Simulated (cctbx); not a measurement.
## What is wrong with this refinement?

Cell a = 8.9400 Å, b = 8.9400 Å, c = 6.5340 Å, α = 90.00°, β = 90.00°, γ = 120.00°; space group P6_3/mcm (no. 193). The compound is Y5Sn3H.

The data are simulated with cctbx, not measured: Mo Kα, λ = 0.71073 Å, to d = 0.65 Å, 70 % of the full sphere, strongest reflection 40000 counts, noise from counting, a 1.5 % proportional error and a noise floor of 4 counts (s.d.); no absorption.

An anisotropic refinement with weights 1/σ² prints:

```text
Rint 0.014, 17 unique reflections to 2.03 A
cycle     R1     wR2    GooF  max shift (A)
   1  0.0046  0.0097   1.745   0.00073
   3  0.0034  0.0057   1.029   0.00001
final R1 0.0034 wR2 0.0057 GooF 1.029  parameters 11  data/parameter 1.5
atom        x        y        z      Ueq    occ   su(xyz)  su(Uiso or U11)
Sn1    0.39284  0.39284  0.75000   0.0103  1.000  0.00014  0.0016
Y1     0.74122  0.74122  0.75000   0.0106  1.000  0.00018  0.0027
Y2     0.33333  0.66667  0.00000   0.0129  1.000  0.00000  0.0026
H1     0.00000  0.00000  0.50000   0.0001  1.000  0.00000  0.0765
difference map: max 0.08 min -0.03 rms 0.01
Q1    0.0000  0.0000  0.0000    2    0.08  0.00 A from H1
Q2    0.0000  0.3689  0.0210   12    0.02  1.51 A from Sn1
Q3    0.1111  0.3889  0.0000   24    0.02  1.92 A from Sn1
Q4    0.2091  0.4181  0.0000   12    0.02  1.92 A from Y2
Q5    0.0000  0.5000  0.0000    6    0.01  1.89 A from Sn1
Q6    0.3333  0.6667  0.2500    4    0.01  1.63 A from Y2
```

**Question.** Can this result stand? If not, what is the likely fault?

Mend it. The fault: data cut at low resolution. Against the right model at the same level, R1 goes from 0.0053 to 0.0034 and GooF from 0.97 to 1.03. The atoms are right, but there are too few data for the parameters: R1 flatters and the s.u.s grow. Data per parameter fall from 31.1 to 1.5.

The compound is Y5Sn3H. The right model at the same level gives:

```text
Rint 0.022, 342 unique reflections to 0.65 A
cycle     R1     wR2    GooF  max shift (A)
   1  0.0054  0.0109   0.989   0.00001
   2  0.0053  0.0107   0.969   0.00000
final R1 0.0053 wR2 0.0107 GooF 0.969  parameters 11  data/parameter 31.1
atom        x        y        z      Ueq    occ   su(xyz)  su(Uiso or U11)
Sn1    0.39289  0.39289  0.75000   0.0081  1.000  0.00001  0.0000
Y1     0.74131  0.74131  0.75000   0.0081  1.000  0.00002  0.0000
Y2     0.33333  0.66667  0.00000   0.0105  1.000  0.00000  0.0000
H1     0.00000  0.00000  0.50000   0.0245  1.000  0.00000  0.0123
difference map: max 0.31 min -0.26 rms 0.07
Q1    0.0000  0.0687  0.5382   12    0.31  0.66 A from H1
Q2    0.0000  0.0000  0.5000    2    0.28  0.00 A from H1
Q3    0.1737  0.3531  0.6295   24    0.27  1.56 A from Y1
Q4    0.2680  0.6125  0.2500   12    0.27  1.72 A from Y2
Q5    0.0819  0.1782  0.6241   24    0.24  1.50 A from Y1
Q6    0.0000  0.4658  0.1093   12    0.24  1.13 A from Sn1
```

This is a model crystal, built by substitution and not relaxed, with assumed displacement parameters.

Run times and hardware (cctbx, Y5Sn3H), all on 1 thread of Arm Neoverse V2, shared host:

| run | wall time |
| --- | --- |
| refinement | 0.35 s |
| refinement (altered settings) | 0.38 s |

[Middle refinement cycles are left out of these outputs.]

[Logs are printed without paths, hosts, clocks, repeated set-up lines and the standing remarks that a program may print on its own settings, such as how far it seeks lower states.]
